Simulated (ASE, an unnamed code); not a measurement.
# SiC(111) slab, H on both faces (450 atoms): from LDA to hybrid functionals, part 3 of 3

Aim: see how levels and forces of SiC(111) slab, H on both faces (450 atoms) change from semilocal to hybrid functionals, and at what cost.

unnamed code; Kohn-Sham DFT, PBE+D3(BJ), PAW (set soft_2), plane waves.

The cell: 200 Si, 200 C and 50 H. Beside vacuum, support functions can miss their usual error bounds without a warning. The Brillouin zone is sampled at Γ only, in a cell whose shortest periodic width is 13 Å.

So far. Step 8 (Functional PBEsol+D3(BJ)): Forces differ from the reference by 42 meV/Å r.m.s., 6.7 % of their size; the gap by -0.098 eV. Step 9 (Functional B3LYP+D3(BJ)): Forces differ from the reference by 73 meV/Å r.m.s., 12 % of their size; the gap by +1.6 eV. It took 65 s and 21 cycles; the reference's time can't be set against it, since the two runs asked for unlike analyses.

### Step 10. Functional PBE0+D3(BJ), support functions

PBE0 mixes in a quarter of exact exchange at all ranges. Besides, the parameters of the dispersion term change with the functional and the basis becomes support functions.

This step: Kohn-Sham DFT, PBE0+D3(BJ), PAW (set soft_2), localised support functions (medium) (unnamed code).

The input, input.yaml:

```yaml
crystal:
  lattice:
    - [15.41493, 0.0, 0.0]
    - [7.70746, 13.34972, 0.0]
    - [0.0, 0.0, 30.82004]
  atoms:
    [... the 450 atom lines of step 2 ...]
kpoints:
  mp_grid: { grid: [1, 1, 1] }
hamiltonian:
  xc: pbe0
  dispersion: d3bj
scf:
  occupations: { method: fixed }
  eigensolver: { kind: { support_functions: { accuracy: medium } } }
  mixing: { beta: 0.2 }
  max_iter: 150
output:
  forces: true
  populations: true
  dos:
    method: { smearing: { sigma: 0.08 } }
    de: 0.1
    projected:
      site_lists:
        C: [C]
        H: [H]
        Si: [Si]
        hydrogen: [400, 401, 402, 403, 404, 405, 406, 407, 408, 409, 410, 411, 412, 413, 414, 415, 416, 417, 418, 419, 420, 421, 422, 423, 424, 425, 426, 427, 428, 429, 430, 431, 432, 433, 434, 435, 436, 437, 438, 439, 440, 441, 442, 443, 444, 445, 446, 447, 448, 449]
```

Run with:

```
dft run input.yaml --threads 32 --pin off --max-ram 143360MiB --backend cuda --events-out ev --progress --plain --runs-dir out
```

Numbers of over 12 decimals in the logs are rounded to 6 here.

Output:

```text
[...]
GPU FFT provider: cuFFT
GPU libraries: cuBLAS 13.8.1, cuFFT 12.4.0, cuSOLVER 12.3.2
[...]
Crystal: 450 atoms, lattice volume = 6342.302 Å³
Basis set: ecut = 420 eV, 123919 PW (Γ), exchange–correlation on 216×216×432 points (8 copies of the dense FFT grid, shifted against one another)
Bands: 990, of which v1, the nominal top of the filled ones, is band 825 counted from 1 (824 counted from 0)
Symmetry: 1 space group operations
k-points: 1
[...]
GPU buffer pool allocated for 2519424 grid points (all kernels)
[...]
Frozen-core exchange: fock
SCF iter   1: F=—  HF=-178824.120581 eV  |F-HF|=—  |Δ(HF+E_count)|=         —  Δρ=1.34e-1  dr2=1.41e3  ethr=1.00e-1
[...]
SCF iter  19: F=—  HF=-178507.320048 eV  |F-HF|=—  |Δ(HF+E_count)|=   1.10e-5  Δρ=2.76e-6  dr2=6.57e-7  ethr=9.45e-11  κ⁻¹=1.7e-5(r=8)
SCF iter  20: F=-178507.320053 eV  HF=-178507.320054 eV  |F-HF|=1.55e-7  |Δ(HF+E_count)|=   5.48e-6  Δρ=2.75e-6  dr2=4.64e-7  ethr=3.98e-11
[...]
SCF 1 converged in 20 iterations: F = -178507.353295 eV  dr2 = 4.64e-7
[...]
SCF converged after 20 iterations
[...]
Free energy (F): -178507.353295 eV
Frozen-core exchange: fock
[...]
Internal energy: -178507.353295 eV  (E = F + TS)
E sigma→0 (E₀):  -178507.353295 eV
Fermi energy:    3.876356 eV
[...]
E_exx,outside = 0.000417  (E_exx less half of what E_band holds of it)
[...]
Σ components = -178507.353295   (vs F -178507.353295, Δ=2.91e-11)
--- Forces (eV/Å), atoms counted from 1 ---
[... 450 lines of forces left out ...]
  max |Σ_I F_I| component: 6.99e-2 eV/Å
--- Band table (eV) ---
[... left out ...]
[...]
--- Löwdin populations: 450 sites ---
  site symbol       q [e]
[... 450 lines, one an atom, left out ...]
  spilling = 0.010607 (of n_electrons = 1650.000000)
```

Wall time 2.2 min (1 × NVIDIA GB200 with 32 threads of Arm Neoverse V2, shared host); peak memory 6.8 GiB; 25 min of CPU time.

That memory is the host's; the program planned up to 79.3 GiB on the GPU.

Keys that differ from the reference: hamiltonian.xc = "pbe0", support_functions.accuracy = "medium", scf.max_iter = 150 and scf.mixing.beta = 0.2.

Forces differ from the reference by 49 meV/Å r.m.s., 7.8 % of their size; the gap by +1.6 eV. It took 2.2 min and 20 cycles; the reference's time can't be set against it, since the two runs asked for unlike analyses. Against plane waves with the same functional the forces differ by 1.9 meV/Å r.m.s.

### Step 11. A changed input

The input is spoilt on purpose; the run shows how that looks.

This step: Kohn-Sham DFT, lda+u+D3(BJ), PAW (set soft_2), plane waves (unnamed code).

input.yaml, the sections that differ from step 10:

```yaml
hamiltonian:
  xc: lda+u
  dispersion: d3bj
scf:
  occupations: { method: fixed }
  max_iter: 75
output:
  forces: true
# crystal, kpoints: as in step 10
```

Output:

```text
Error: YAML parse error: error: line 460 column 7: hamiltonian.xc: unknown variant `lda+u`, expected one of `lda`, `lda-pw`, `pw92`, `pbe`, `pbesol`, `rpbe`, `revpbe`, `blyp`, `pbe0`, `revpbe0`, `b3lyp`, `b3lyp5`, `hse06`, `wpbeh`, `hiss`, `lc_wpbe`, `cam_b3lyp`, `hf`, `r2scan`, `r2scanh`, `r2scan0`, `r2scan50`
   --> <input>:460:7
    |
458 |   mp_grid: { grid: [1, 1, 1] }
459 | hamiltonian:
460 |   xc: lda+u
    |       ^ hamiltonian.xc: unknown variant `lda+u`, expected one of `lda`, `lda-pw`, `pw92`, `pbe`, `pbesol`, `rpbe`, `revpbe`, `blyp`, `pbe0`, `revpbe0`, `b3lyp`, `b3lyp5`, `hse06`, `wpbeh`, `hiss`, `lc_wpbe`, `cam_b3lyp`, `hf`, `r2scan`, `r2scanh`, `r2scan0`, `r2scan50`
461 |   dispersion: d3bj
462 | scf:
    |
```

It took 0.03 s on 32 threads; peak memory 0.018 GiB.

The run ended with an error.

The program's message: “Error: YAML parse error: error: line 460 column 7: hamiltonian.xc: unknown variant `lda+u`, expected one of `lda`, `lda-pw`, `pw92`, `pbe`, `pbesol`, `rpbe`, `revpbe`, `blyp`, `pbe0`, `revpbe0`, `b3ly …”

The fault in the input: an unknown functional (hamiltonian.xc = "lda+u"). The fix is to type the functional by a name that the program lists.

### Step 12. A repeat

The input is that of the reference in all keys that bear on the result, so the run is a repeat.

This step: Kohn-Sham DFT, PBE+D3(BJ), PAW (set soft_2), plane waves (unnamed code).

The input, input.yaml:

```yaml
crystal:
  lattice:
    - [15.41493, 0.0, 0.0]
    - [7.70746, 13.34972, 0.0]
    - [0.0, 0.0, 30.82004]
  atoms:
    [... the 450 atom lines of step 2 ...]
kpoints:
  mp_grid: { grid: [1, 1, 1], shift: [0.0, 0.0, 0.0] }
hamiltonian:
  xc: pbe
  dispersion: d3bj
scf:
  occupations: { method: fixed }
output:
  forces: true
  populations: intrinsic
  dos:
    method: { smearing: { sigma: 0.15 } }
    de: 0.1
    projected:
      site_lists:
        C: [C]
        H: [H]
        Si: [Si]
        hydrogen: [400, 401, 402, 403, 404, 405, 406, 407, 408, 409, 410, 411, 412, 413, 414, 415, 416, 417, 418, 419, 420, 421, 422, 423, 424, 425, 426, 427, 428, 429, 430, 431, 432, 433, 434, 435, 436, 437, 438, 439, 440, 441, 442, 443, 444, 445, 446, 447, 448, 449]
  eigenvalues: true
```

Output:

```text
[...]
GPU FFT provider: cuFFT
GPU libraries: cuBLAS 13.8.1, cuFFT 12.4.0, cuSOLVER 12.3.2
[...]
Crystal: 450 atoms, lattice volume = 6342.302 Å³
Basis set: ecut = 420 eV, 123919 PW (Γ), exchange–correlation on 216×216×432 points (8 copies of the dense FFT grid, shifted against one another)
Bands: 1275, of which v1, the nominal top of the filled ones, is band 825 counted from 1 (824 counted from 0)
Symmetry: 1 space group operations
[...]
k-points: 1
[...]
GPU buffer pool allocated for 2519424 grid points (all kernels)
[...]
SCF iter   1: F=—  HF=-178329.629344 eV  |F-HF|=—  |Δ(HF+E_count)|=         —  Δρ=3.07e-3  dr2=4.50e0  ethr=1.77e-3  ⟨swp⟩=5.0  Hψ=5508  notcnv=0  defer=444
[...]
SCF iter   8: F=—  HF=-178328.940700 eV  |F-HF|=—  |Δ(HF+E_count)|=   7.45e-7  Δρ=1.68e-6  dr2=2.54e-7  ethr=1.28e-10  ⟨swp⟩=2.0  Hψ=1549  notcnv=0  defer=444
SCF iter   9: F=-178328.940701 eV  HF=-178328.940701 eV  |F-HF|=1.38e-8  |Δ(HF+E_count)|=   4.39e-8  Δρ=5.22e-7  dr2=2.76e-8  ethr=6.06e-12  ⟨swp⟩=37.0  Hψ=12216  notcnv=0
SCF 1 converged in 9 iterations: F = -178328.940701 eV  dr2 = 2.76e-8
[...]
SCF converged after 9 iterations
Free energy (F): -178328.940701 eV
[...]
Internal energy: -178328.940701 eV  (E = F + TS)
E sigma→0 (E₀):  -178328.940701 eV
Fermi energy:    4.875849 eV
[...]
Σ components = -178328.940701   (vs F -178328.940701, Δ=0.00e0)
--- Forces (eV/Å), atoms counted from 1 ---
[... 450 lines of forces left out ...]
  max |Σ_I F_I| component: 1.41e-4 eV/Å
--- Band table (eV) ---
[... left out ...]
--- intrinsic populations: 450 sites ---
  site symbol       q [e]
[... 450 lines, one an atom, left out ...]
  spilling = -0.000000 (of n_electrons = 1650.000000)
```

It took 5.8 s on 1 × NVIDIA GB200 with 32 threads; peak memory 2.8 GiB; 22 s of CPU time.

That memory is the host's; the program planned up to 22 GiB on the GPU.

Forces differ from the reference by 0 meV/Å r.m.s., 0 % of their size.

### Step 13. Cost against change

Differences are against the plane-wave reference (Kohn-Sham DFT, PBE+D3(BJ), PAW (set soft_2), plane waves), whose r.m.s. force component is 0.628 eV/Å. Energies are set beside the reference only for runs with its functional, potentials and electron count. Times are for 1 × NVIDIA GB200 with 32 threads of Arm Neoverse V2, shared host. The reference's time includes grids, which some other runs skip.

| run | Δ force, r.m.s. (meV/Å) | share of r.m.s. force (%) | Δ energy (meV/atom) | Δ gap (eV) | cycles | time | host memory (GiB) |
| --- | --- | --- | --- | --- | --- | --- | --- |
| reference | - | - | - | - | 9 | 6.5 s | 2.9 |
| functional HSE06+D3(BJ) | 46.2 | 7.34 | - | 0.917 | 21 | 67 s | 10.0 |
| functional r2SCAN+D3(BJ) (500 eV) | 45.6 | 7.26 | - | 0.343 | 9 | 9.3 s | 3.5 |
| functional LDA (no dispersion) | 66.3 | 10.6 | - | -0.0304 | 9 | 6.1 s | 2.8 |
| functional HSE06+D3(BJ), support functions | 47.1 | 7.49 | - | 0.917 | 19 | 29 s | 4.8 |
| functional PBE0+D3(BJ) | 48.0 | 7.63 | - | 1.65 | 21 | 67 s | 9.9 |
| functional PBEsol+D3(BJ) | 42.0 | 6.68 | - | -0.098 | 9 | 5.8 s | 2.8 |
| functional B3LYP+D3(BJ) | 72.8 | 11.6 | - | 1.63 | 21 | 65 s | 10 |
| functional PBE0+D3(BJ), support functions | 48.9 | 7.78 | - | 1.65 | 20 | 2.2 min | 6.8 |
| repeat of the reference | 0 | 0 | 0 | 0 | 9 | 5.8 s | 2.8 |

### Step 14. What the reference run shows

The comparisons rest on this run, so its electronic structure is set out here.

Length of the force by element:

| element | coordination | atoms | mean length of the force (eV/Å) | spread | least | most |
| --- | --- | --- | --- | --- | --- | --- |
| C | all | 200 | 1.05 | 0.543 | 0.221 | 4.02 |
| H | all | 50 | 0.608 | 0.618 | 0.0299 | 2.86 |
| Si | all | 200 | 0.953 | 0.420 | 0.194 | 2.42 |

Löwdin charges by element (they lack the spilled electrons, 0.037 e an atom on average):

| element | coordination | atoms | mean charge (e) | spread | least | most |
| --- | --- | --- | --- | --- | --- | --- |
| C | all | 200 | -0.973 | 0.0177 | -1.01 | -0.915 |
| H | all | 50 | 0.058 | 0.151 | -0.105 | 0.225 |
| Si | all | 200 | 1.04 | 0.0478 | 0.898 | 1.12 |

By region:

| region | atoms | mean length of the force (eV/Å) |
| --- | --- | --- |
| slab | 400 | 1 |
| hydrogen | 50 | 0.608 |

Density of states as counts of states in windows of 1 eV (from the Fermi level), total and some projections:

| from (eV) | to (eV) | total | C p | Si p | Si s | C s |
| --- | --- | --- | --- | --- | --- | --- |
| -14 | -13 | 68.7 | 5.2 | 18.4 | 18.3 | 25.7 |
| -13 | -12 | 90.7 | 6.5 | 24.3 | 19.8 | 37.8 |
| -12 | -11 | 132.9 | 6.4 | 38.4 | 18.4 | 65.9 |
| -11 | -10 | 59.2 | 1.5 | 20.0 | 2.8 | 33.0 |
| -10 | -9 | 0.0 | 0.0 | 0.0 | 0.0 | 0.0 |
| -9 | -8 | 50.8 | 23.6 | 12.8 | 11.3 | 1.8 |
| -8 | -7 | 146.8 | 70.3 | 21.9 | 41.8 | 8.4 |
| -7 | -6 | 97.0 | 45.8 | 15.5 | 18.9 | 11.9 |
| -6 | -5 | 132.0 | 68.4 | 39.7 | 9.5 | 9.1 |
| -5 | -4 | 129.3 | 69.5 | 36.8 | 8.3 | 6.8 |
| -4 | -3 | 242.3 | 142.7 | 72.4 | 9.7 | 6.8 |
| -3 | -2 | 208.7 | 135.8 | 53.9 | 4.8 | 4.8 |
| -2 | -1 | 172.6 | 127.3 | 36.4 | 0.9 | 1.0 |
| -1 | 0 | 67.8 | 56.2 | 9.0 | 0.1 | 0.2 |
| 0 | 1 | 2.8 | 2.4 | 0.2 | 0.0 | 0.0 |
| 1 | 2 | 13.0 | 0.4 | 6.6 | 0.2 | 3.6 |
| 2 | 3 | 35.0 | 3.6 | 16.1 | 1.3 | 7.4 |
| 3 | 4 | 58.2 | 8.8 | 25.0 | 2.8 | 8.1 |
| 4 | 5 | 209.8 | 38.6 | 76.6 | 17.0 | 16.2 |

The curve was stored every 0.10 eV, coarse against its broadening of 0.08 eV, so these counts are rough.

With fixed occupations the program's Fermi level is the highest filled level; weight inside the gap is the broadening of levels at its edges.

Between -16 and -14 eV lie 49 more states.

Not all projections were asked for or kept, so they needn't add up to the total.

The levels nearest the highest filled one (over half full), pooled over k-points and spins:

| level less the highest filled one (eV) | occupation |
| --- | --- |
| -0.457 | 2 |
| -0.429 | 2 |
| -0.351 | 2 |
| -0.323 | 2 |
| -0.0406 | 2 |
| 0 | 2 |
| 1.52 | 0 |
| 1.53 | 0 |
| 1.55 | 0 |
| 1.57 | 0 |
| 1.58 | 0 |
| 1.59 | 0 |

Planar average of the electrostatic potential energy along the normal, with the Fermi level as zero, after a running mean with a triangular window 4 Å wide at its base:

| height (Å) | potential energy (eV) |
| --- | --- |
| 0.0 | 4.72 |
| 0.9 | 4.61 |
| 1.7 | 4.50 |
| 2.6 | 4.36 |
| 3.6 | 3.83 |
| 4.4 | 1.94 |
| 5.3 | -2.31 |
| 6.1 | -6.50 |
| 7.0 | -7.60 |
| 7.8 | -7.43 |
| 8.7 | -7.93 |
| 9.7 | -7.74 |
| 10.6 | -7.56 |
| 11.4 | -8.01 |
| 12.3 | -7.75 |
| 13.1 | -7.63 |
| 14.0 | -8.04 |
| 14.8 | -7.78 |
| 15.8 | -7.84 |
| 16.7 | -8.15 |
| 17.6 | -7.78 |
| 18.4 | -7.94 |
| 19.3 | -8.18 |
| 20.1 | -7.83 |
| 21.0 | -8.07 |
| 22.0 | -8.19 |
| 22.8 | -7.77 |
| 23.7 | -8.03 |
| 24.5 | -6.71 |
| 25.4 | -2.20 |
| 26.3 | 2.37 |
| 27.1 | 4.46 |
| 28.1 | 4.99 |
| 29.0 | 4.95 |
| 29.8 | 4.84 |
| 30.7 | 4.74 |

Mean Löwdin charges: C -0.97, H +0.06, Si +1.04 e (they miss 1.0 % of the electrons, so they add up to more than the cell's charge). The potential slopes across the vacuum by 0.13 eV/Å: the slab bears a dipole, and with periodic images along the normal there is no flat vacuum level to read.

### Step 15. Structure statistics

Bonds and neighbours are counted at the geometry of the runs.

Normalised to the volume that the atoms fill. g(r), total and by pair (bins of 0.2 Å):

| r (Å) | total | C-C | C-Si | C-H | Si-Si | Si-H | H-H |
| --- | --- | --- | --- | --- | --- | --- | --- |
| 1.00 | 0.33 | 0.00 | 0.00 | 3.29 | 0.00 | 0.00 | 0.00 |
| 1.20 | 0.07 | 0.00 | 0.00 | 0.74 | 0.00 | 0.00 | 0.00 |
| 1.40 | 0.15 | 0.00 | 0.00 | 0.00 | 0.00 | 1.57 | 0.00 |
| 1.60 | 0.06 | 0.00 | 0.00 | 0.00 | 0.00 | 0.56 | 0.00 |
| 1.80 | 2.71 | 0.00 | 6.86 | 0.00 | 0.00 | 0.00 | 0.00 |
| 2.00 | 1.32 | 0.00 | 3.35 | 0.00 | 0.00 | 0.00 | 0.00 |
| 2.20 | 0.00 | 0.00 | 0.00 | 0.00 | 0.00 | 0.00 | 0.00 |
| 2.40 | 0.19 | 0.00 | 0.00 | 0.00 | 0.00 | 1.89 | 0.00 |
| 2.60 | 0.04 | 0.00 | 0.00 | 0.03 | 0.00 | 0.41 | 0.00 |
| 2.80 | 0.18 | 0.00 | 0.00 | 1.82 | 0.00 | 0.00 | 0.00 |
| 3.00 | 3.42 | 7.96 | 0.00 | 0.00 | 8.22 | 0.00 | 17.70 |
| 3.20 | 1.49 | 3.15 | 0.00 | 2.33 | 2.86 | 0.00 | 6.00 |
| 3.40 | 0.27 | 0.00 | 0.00 | 0.31 | 0.00 | 2.40 | 0.00 |
| 3.60 | 3.08 | 0.00 | 7.81 | 0.00 | 0.00 | 0.00 | 0.00 |
| 3.80 | 0.00 | 0.00 | 0.01 | 0.00 | 0.00 | 0.00 | 0.00 |
| 4.00 | 0.18 | 0.00 | 0.00 | 0.93 | 0.00 | 0.90 | 0.00 |
| 4.20 | 0.10 | 0.05 | 0.00 | 0.77 | 0.05 | 0.00 | 0.00 |
| 4.40 | 1.08 | 2.54 | 0.00 | 0.00 | 2.54 | 0.73 | 0.00 |
| 4.60 | 0.14 | 0.00 | 0.18 | 0.00 | 0.00 | 0.67 | 0.00 |
| 4.80 | 1.72 | 0.00 | 4.34 | 0.02 | 0.00 | 0.00 | 0.00 |
| 5.00 | 0.22 | 0.00 | 0.00 | 1.10 | 0.00 | 1.11 | 0.00 |
| 5.20 | 0.34 | 0.54 | 0.00 | 1.07 | 0.61 | 0.01 | 0.76 |
| 5.40 | 2.74 | 6.36 | 0.00 | 0.92 | 6.27 | 0.61 | 7.15 |
| 5.60 | 1.53 | 0.00 | 3.56 | 0.02 | 0.00 | 1.25 | 0.00 |
| 5.80 | 0.21 | 0.00 | 0.39 | 0.52 | 0.00 | 0.00 | 0.00 |
| 6.00 | 0.08 | 0.02 | 0.00 | 0.69 | 0.03 | 0.00 | 0.12 |
| 6.20 | 1.24 | 2.57 | 0.00 | 0.67 | 2.57 | 0.88 | 5.78 |
| 6.40 | 1.90 | 0.00 | 4.39 | 0.39 | 0.00 | 1.26 | 0.00 |

Bonds by pair of elements; cutoffs follow the first minimum of g(r), held within bounds set by covalent radii, and pairs that aren't listed don't count as bonded (cutoffs were set anew for this text, so counts can differ from the run's own analysis):

| pair A-B | cutoff (Å) | bonds | mean length (Å) | spread (Å) | shortest (Å) | B about A | A about B |
| --- | --- | --- | --- | --- | --- | --- | --- |
| C-Si | 2.28 | 775 | 1.89 | 0.029 | 1.78 | 3.88 | 3.88 |
| C-H | 1.34 | 25 | 1.08 | 0.023 | 1.03 | 0.125 | 0.5 |
| Si-H | 1.78 | 25 | 1.49 | 0.027 | 1.43 | 0.125 | 0.5 |

How many atoms have how many bonded neighbours:

| element | mean | 1 | 4 |
| --- | --- | --- | --- |
| C | 4 | 0 | 200 |
| H | 1 | 50 | 0 |
| Si | 4 | 0 | 200 |

With the cutoffs above, all C atoms have 4, all H atoms have 1 and all Si atoms have 4 bonded neighbours.

A closer look about Si183, picked at random: 10 atoms, nearest first, numbered in the order of the input, with positions taken from that point.

| atom | x | y | z | distance (Å) | bonds | Löwdin charge (e) | Fx | Fy | Fz (eV/Å) |
| --- | --- | --- | --- | --- | --- | --- | --- | --- | --- |
| Si183 | 0.00 | 0.00 | 0.00 | 0.00 | 4 | 1.03 | -0.05 | -0.11 | 0.18 |
| C200 | -1.57 | 0.86 | -0.63 | 1.90 | 4 | -0.98 | 0.47 | 0.48 | 0.51 |
| C264 | -0.04 | -1.80 | -0.61 | 1.90 | 4 | -0.97 | 0.37 | 0.23 | 0.57 |
| C186 | 0.01 | -0.03 | 1.90 | 1.90 | 4 | -0.98 | -0.36 | -0.07 | -0.24 |
| C280 | 1.57 | 0.93 | -0.59 | 1.92 | 4 | -0.98 | -0.70 | -1.70 | -0.48 |
| Si199 | 1.50 | 2.63 | 0.02 | 3.03 | 4 | 1.07 | 0.69 | 1.10 | 0.37 |
| Si277 | 1.51 | 0.90 | -2.49 | 3.05 | 4 | 1.05 | 0.22 | -0.17 | -0.21 |
| Si261 | -0.03 | -1.81 | -2.47 | 3.06 | 4 | 1.04 | 0.31 | 0.15 | -0.73 |
| Si201 | -0.01 | 1.74 | 2.52 | 3.06 | 4 | 1.06 | -0.40 | 0.47 | 0.78 |
| Si247 | 1.54 | -2.65 | 0.03 | 3.07 | 4 | 1.04 | -0.31 | -0.73 | -0.14 |

The column of bonds counts only the pairs C-Si within 2.28 Å, C-H within 1.34 Å, Si-H within 1.78 Å; other neighbours, such as metal atoms beside each other in a compound, aren't counted, and periodic images can show an atom twice.

### Step 16. What came out

| Property | Result |
| --- | --- |
| free energy per atom | -396.2865 eV/atom |
| r.m.s. force component | 0.6284 eV/Å |
| gap (highest filled to lowest empty level) | 1.519 eV |
| wall time of the 10 DFT runs | 6.5 min |

**Reading.** In order of size, the gap is 1.42 eV (PBEsol), 1.49 eV (LDA), 1.52 eV (PBE), 1.86 eV (r2SCAN), 2.44 eV (HSE06), 3.15 eV (B3LYP) and 3.17 eV (PBE0). Among the changes of functional, dispersion, potentials or spin set against this reference that can be judged, functional B3LYP+D3(BJ) moves the forces most, by 73 meV/Å r.m.s. (12 %). Left aside here: functional HSE06+D3(BJ), support functions (47 meV/Å) and functional PBE0+D3(BJ), support functions (49 meV/Å). The gap changes by +0.92 eV with HSE06 (besides, the parameters of the dispersion term change with the functional).

Between filled and empty levels lie 1.52 eV at Γ alone; the mesh holds the band edges only if they fold onto it, so the gap at this level can be narrower or closed, and states at the surface or the caps may set it. With the cutoffs above, all C atoms have 4, all H atoms have 1 and all Si atoms have 4 bonded neighbours.

Caveats: The geometry was built by rule, was displaced at random and isn't relaxed at this level: its force components are 0.63 eV/Å r.m.s. The slab bears a dipole and has periodic images along its normal, so a spurious field crosses the vacuum.

[Logs are printed without paths, hosts, clocks, repeated set-up lines and the standing remarks that a program may print on its own settings, such as how far it seeks lower states.]

[Hosts, paths, dates, database ids (printed as entryN), source tags and the programs' standing remarks are cut or masked in the printed files.]
